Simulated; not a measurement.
## ZrSeS monolayer, Janus: heat capacity C_V against temperature, fitted and tested on a withheld row

System: ZrSeS monolayer, Janus, 1 Zr, 1 S and 1 Se in the cell. Cell as run: a = 3.685, b = 3.685, c = 30.000 Å, angles 90.0, 90.0, 120.0°, 3 atoms. From the study “ZrSeS monolayer, Janus: from the cell to its phonons”.

Method: DFT PBEsol, scalar-relativistic, plane waves, PAW. Settings shared by all rows: cutoff 420 eV, 12×12×1 k-mesh, 6×6×1 q-mesh, fixed occupations. Values taken over the cell's volume include its vacuum. The program's warnings: phonon interpolation lacks quadrupole term. Without the field, the optical modes at Γ span 117 to 319 cm⁻¹. In a sheet or slab the interpolated bending branch near Γ is rough, since the rotational sum rule isn't imposed. The starting cell was built on a prototype and not taken from a measurement. These are harmonic frequencies at zero temperature: anharmonic shifts, linewidths and thermal expansion are left out.

Harmonic thermodynamic functions per atom, from the density of states. Interpolated from a 6×6×1 q mesh.

The table, with one value held back:

```tsv
temperature (K)	heat capacity C_V (J/mol-atom/K)
0	0.00
100	14.77
200	21.30
300	23.18
400	23.92
500	?
600	24.47
700	24.59
800	24.67
900	24.72
1000	24.76
```

Choose a law, fit it, and give the withheld heat capacity C_V (temperature = 500 K).

**Law.** At high temperature the harmonic heat capacity approaches 3R as C_V = 3R (1 − Θ²/20T² + b/T⁴), a parabola in 1/T², with Θ the second-moment Debye temperature. Only rows above 0.85 × 3R are used. In symbols, C_V = c0 + c1 w + c2 w², w = 10⁴/T², with heat capacity C_V in J/mol-atom/K.

**Fit.** Least squares on 8 rows gives c0 = 24.9264, c1 = -16.6672 and c2 = 8.6443.

```tsv
temperature (K)	w	computed	fit	computed − fit
200	0.25	21.30	21.300	0.000
300	0.11111	23.18	23.181	-0.001
400	0.0625	23.92	23.918	0.002
600	0.027778	24.47	24.470	0.000
700	0.020408	24.59	24.590	0.000
800	0.015625	24.67	24.668	0.002
900	0.012346	24.72	24.722	-0.002
1000	0.01	24.76	24.761	-0.001
```

The intercept, 24.93, stands against 3R = 24.94 J/(mol K). From the linear term, Θ = √(−20 × 10⁴ c1 / c0) = 366 K.

**Prediction.** At temperature = 500 K, w = 0.04, so the law predicts 24.274 J/mol-atom/K. The computed value is 24.27 J/mol-atom/K, within one unit of its last digit of the prediction. The row lies between fitted rows, so this is an interpolation. The miss is of the size of the rounding of the printed values.

Run time: 8.5 min on 8 threads of Arm Neoverse V2, shared host (DFPT phonons, PBEsol, ZrSeS, 3 atoms, k-mesh 12×12×1, cutoff 420 eV, q-mesh 6×6×1).

[Logs are printed without paths, hosts, clocks, repeated set-up lines and the standing remarks that a program may print on its own settings, such as how far it seeks lower states.]

[Hosts, paths, dates, database ids (printed as entryN), source tags and the programs' standing remarks are cut or masked in the printed files.]
